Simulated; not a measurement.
# KLiI2 (invented, alpha-NaFeO2 type): hot electrons and the phonons, part 3 of 3

Wanted: frequencies and pressure of KLiI2 (invented, alpha-NaFeO2 type) with hot electrons and cold ions. The cell was relaxed beforehand at this level; its volume lies 2.8 % over that of the starting entry.

DFT PBE, scalar-relativistic, plane waves, PAW.

So far. Step 6 (Phonons, smearing width 0.3 eV, width 0.3 eV): Against step 4 (now smearing width 0.3 eV and width 0.3 eV), the free energy moves by -0.1 meV an atom and the gap on the ground-state mesh stays at 3.80 eV. The relaxed cell has a = 4.600, c = 23.552 Å (conventional setting).

### 11. Dispersion with thermal carriers, carrier screening yes

A run of this session that gave no result, listed at the end.

The input, input.yaml:

```yaml
crystal:
  lattice:
    - [2.2998734228, 1.3278325398, 7.8507079173]
    - [-2.2998734228, 1.3278325398, 7.8507079173]
    - [0.0, -2.6556650795, 7.8507079173]
  atoms:
    - { symbol: Li, position: [1.0, 0.0, 0.0] }
    - { symbol: K, position: [0.5, 0.5, 0.5] }
    - { symbol: I, position: [0.2639020716, 0.2639020716, 0.2639020716] }
    - { symbol: I, position: [0.7360979284, 0.7360979284, 0.7360979284] }
kpoints:
  mp_grid: { grid: [10, 10, 10] }
hamiltonian:
  xc: pbe
scf:
  occupations: { method: fermi_dirac, width: 0.2 }
  n_extra_bands: 10
output:
  eigenvalues: true
phonons:
  method: dfpt
  qmesh: [2, 2, 2]
  temperatures: { t_max: 1000, t_step: 50 }
  qpath:
    path:
      - [[0.0, 0.0, 0.0], [0.5, 0.5, 0.5], [0.81426215, 0.18573785, 0.5]]
      - [[0.5, -0.18573785, 0.18573785], [0.5, 0.0, 0.0], [0.0, 0.0, 0.0], [0.34286893, -0.34286893, 0.0]]
      - [[0.65713107, 0.0, 0.34286893], [0.5, 0.0, 0.5], [0.0, 0.0, 0.0]]
    npoints: 10
  carrier_screening: true
```

Command:

```sh
> dft run input.yaml --threads 4 --pin off --max-ram 8192MiB --backend cpu --events-out ev --progress --plain --runs-dir out
```

Numbers of over 12 decimals in the logs are rounded to 6 here.

What it wrote:

```text
Warning: phonons: the dynamical matrix that this run interpolates holds no multipole term above the dipole-dipole one, and a site of this crystal is no centre of inversion, so its interpolated transverse optical and acoustic branches and sound speeds can stay off near Gamma, and the density of states and the thermodynamics with them. What a run solves at a wave vector of phonons.qpoints, Gamma apart, where the deck admits one, is free of this, and under fd what a larger phonons.supercell samples
scf.n_extra_bands = 10 over 23 filled bands (N_el = 46.0): the run solves 33 bands
Engine: dft, aarch64-unknown-linux-gnu
Pseudopotentials: kind: paw
Pseudopotential: Li, paw, valence charge 3, recommended cutoff 420 eV (normal), Li.paw
Pseudopotential: K, paw, valence charge 9, recommended cutoff 420 eV (normal), K.paw
Pseudopotential: I, paw, valence charge 17, recommended cutoff 420 eV (normal), I.paw
Functional definition: PBE
  parameter kappa = 0.804
  parameter beta = 0.066725
  exchange = pbe_x(kappa = kappa, mu = beta*pi^2/3)
  correlation = pbe_c(beta = beta)
Crystal: 4 atoms, lattice volume = 143.849 Å³
Basis set: ecut = 420 eV, 2811 PW (Γ), exchange–correlation on 120×120×120 points (8 copies of the dense FFT grid, shifted against one another)
Bands: 33, of which v1, the nominal top of the filled ones, is band 23 counted from 1 (22 counted from 0)
Symmetry: 12 space group operations
k-points: 116 of 1000
Non-local potential: Li, projectors of the file, l = 0: 3, l = 1: 2, l = 2: 1
Non-local potential: K, projectors of the file, l = 0: 3, l = 1: 2, l = 2: 2
Non-local potential: I, projectors of the file, l = 0: 2, l = 1: 2, l = 2: 2, l = 3: 2
PAW form: soft (Blöchl's): semilocal exchange-correlation on the pseudo side does not see the compensation charge
PAW one-centre angular grid: Li, 110 points (default); XC on 64 Gauss nodes
PAW one-centre angular grid: K, 110 points (default); XC on 64 Gauss nodes
PAW one-centre angular grid: I, 590 points (default); XC on 64 Gauss nodes
Initial density: superposition of atomic densities (neutral atoms: chi_scale 0, normalization atom), corrected by the library's trained network
Initial wavefunctions: pseudopotential atomic-orbital guess
Functional: x = pbe(κ = 0.804, μ = 0.219515), c = pbe(β = 0.066725)
SCF iter   1: F=—  HF=-16773.549420 eV  |F-HF|=—  |Δ(HF+E_count)|=         —  Δρ=3.90e-4  dr2=5.67e-4  ethr=1.77e-3  ⟨swp⟩=9.3  Hψ=20602  notcnv=0
preconditioner: auto → Resta (q_TF=auto, 2.256 Å⁻¹)  ε∞=2.3  [insulator: Δε(μ)=3.797 eV  Ē_g=12.968 eV  σ=0.200 eV  W_gap=1.00  n_scr=28 (ndim 8)  ℏωp=14.5 eV  f_vac=0.075  D(μ)=0.00/eV (n_scr^D=0)  ε∞_Penn≈2.3]
SCF iter   2: F=—  HF=-16773.548633 eV  |F-HF|=—  |Δ(HF+E_count)|=   7.87e-4  Δρ=3.51e-4  dr2=3.58e-4  ethr=1.23e-6  ⟨swp⟩=3.1  Hψ=8022  notcnv=0
SCF iter   3: F=—  HF=-16773.548557 eV  |F-HF|=—  |Δ(HF+E_count)|=   7.57e-5  Δρ=1.66e-4  dr2=7.57e-5  ethr=7.78e-7  ⟨swp⟩=2.5  Hψ=5600  notcnv=0
SCF iter   4: F=—  HF=-16773.548580 eV  |F-HF|=—  |Δ(HF+E_count)|=   2.32e-5  Δρ=4.33e-5  dr2=4.89e-6  ethr=1.64e-7  ⟨swp⟩=2.8  Hψ=5878  notcnv=0
SCF iter   5: F=—  HF=-16773.548580 eV  |F-HF|=—  |Δ(HF+E_count)|=   4.01e-8  Δρ=1.67e-5  dr2=6.90e-7  ethr=1.06e-8  ⟨swp⟩=2.0  Hψ=4865  notcnv=0
SCF iter   6: F=—  HF=-16773.548663 eV  |F-HF|=—  |Δ(HF+E_count)|=   8.28e-5  Δρ=2.00e-6  dr2=6.55e-9  ethr=1.50e-9  ⟨swp⟩=2.0  Hψ=6368  notcnv=0
SCF iter   7: F=—  HF=-16773.548663 eV  |F-HF|=—  |Δ(HF+E_count)|=   5.59e-9  Δρ=9.00e-7  dr2=2.06e-9  ethr=1.42e-11  ⟨swp⟩=2.0  Hψ=6376  notcnv=0
SCF iter   8: F=—  HF=-16773.548663 eV  |F-HF|=—  |Δ(HF+E_count)|=  3.60e-10  Δρ=2.48e-7  dr2=2.17e-10  ethr=4.47e-12  ⟨swp⟩=2.0  Hψ=6368  notcnv=0
SCF iter   9: F=—  HF=-16773.548663 eV  |F-HF|=—  |Δ(HF+E_count)|=  1.09e-11  Δρ=8.34e-8  dr2=1.40e-11  ethr=1.00e-12  ⟨swp⟩=3.0  Hψ=6151  notcnv=0
SCF iter  10: F=-16773.548663 eV  HF=-16773.548663 eV  |F-HF|=3.64e-12  |Δ(HF+E_count)|=  3.64e-12  Δρ=1.05e-8  dr2=2.42e-13  ethr=1.00e-12  ⟨swp⟩=7.2  Hψ=17901  notcnv=0
SCF 1 converged in 10 iterations: F = -16773.548663 eV  dr2 = 2.42e-13
[...]
eigensolver tolerance schedule: the retry pair's looser diagonalisation over-reported the residual by 850949.36 of it (diagonalisation noise at an unbounded share of the residual, at the tolerance the schedule requests for it); recorded, not acted on — ethr = c·dr2/N_el stays at c = 1.0e-1
[...]
SCF 2 converged in 6 iterations: F = -16773.548663 eV  dr2 = 2.14e-12
k-points: 282 of 1000 (irreducible under 2 space group operations, time reversal used)
[...]
eigensolver tolerance schedule: the retry pair's looser diagonalisation over-reported the residual by 50072.68 of it (diagonalisation noise at an unbounded share of the residual, at the tolerance the schedule requests for it); recorded, not acted on — ethr = c·dr2/N_el stays at c = 1.0e-1
[...]
SCF 3 converged in 4 iterations: F = -16773.548658 eV  dr2 = 4.37e-11
NSCF: frozen V_eff on 5 k-points
DFPT response loops at Γ: preconditioner auto → Resta (q_TF=auto, 2.256 Å⁻¹)  ε∞=4.0 (no band partly filled); β = 1.00, the filter's whole step (`scf.mixing.beta` (0.50) is not read by the response loops at its default; to damp them type it under 1.00, their step now; it binds the ground state too); Broyden in place of MSR1
NSCF: frozen V_eff on 116 k-points
NSCF: frozen V_eff on 282 k-points
DFPT response loops at q = (0, 0, 0) (fractional): preconditioner auto → Kerker (q_TF=auto, 2.256 Å⁻¹) (partly filled bands, converged f_vac=0.074); β = 1.00, the filter's whole step (`scf.mixing.beta` (0.50) is not read by the response loops under this deck's `scf.mixing.preconditioner`; to damp them name `kerker` or `kerker_dos`, under which they read `scf.mixing.beta`, and type it under 1.00, their step now; both keys bind the ground state too); Broyden in place of MSR1
NSCF: frozen V_eff on 564 k-points
DFPT response loops at q = (0, 0, -0.5) (fractional): mixed as the last ones told, above
NSCF: frozen V_eff on 1008 k-points
DFPT response loops at q = (0, -0.5, -0.5) (fractional): mixed as the last ones told, above
```

Wall time 21 min (4 threads of Arm Neoverse V2, shared host); peak memory 4.6 GiB.

The run was cut off at the time limit after its SCF cycle had converged; no result of it is taken.

The program's message: “Warning: rende”

### 12. What came out

```yaml
fermi_dirac_width_x_as_an_electron_temperature_ev_first_and_last: 0.05 and 0.7
electron_temperature_k_first_and_last: 580 and 8123
pressure_change_gpa_first_and_last: -0.001 and 0.266
gap_between_the_band_sets_ev_first_and_last: 3.798 and 3.819
fermi_level_valence_top_ev_first_and_last: 1.996 and 2.587
largest_force_component_ev_a_first_and_last: 4.00e-4 and 0.0464
```

In words: At the last point the carriers raise the mean pressure on the clamped cell by 0.3 GPa. Frequencies are ranked by size, not followed by pattern, so where modes cross a single mode can soften far more than these figures show. Members whose phonon run failed have blanks; those runs are listed at the end. In the members of the series only the zone centre was solved for the phonons. The ions stay cold while the electrons are hot. Spin–orbit coupling is left out, which can shift and split bands of the heavier elements. The structure was built on a prototype and is not known to exist; its stability against other structures was not tested.

[Launcher and loader lines and one remark on files are left out of these logs.]

[Logs are printed without paths, hosts, clocks, repeated set-up lines and the standing remarks that a program may print on its own settings, such as how far it seeks lower states.]

[Hosts, paths, dates, database ids (printed as entryN), source tags and the programs' standing remarks are cut or masked in the printed files.]
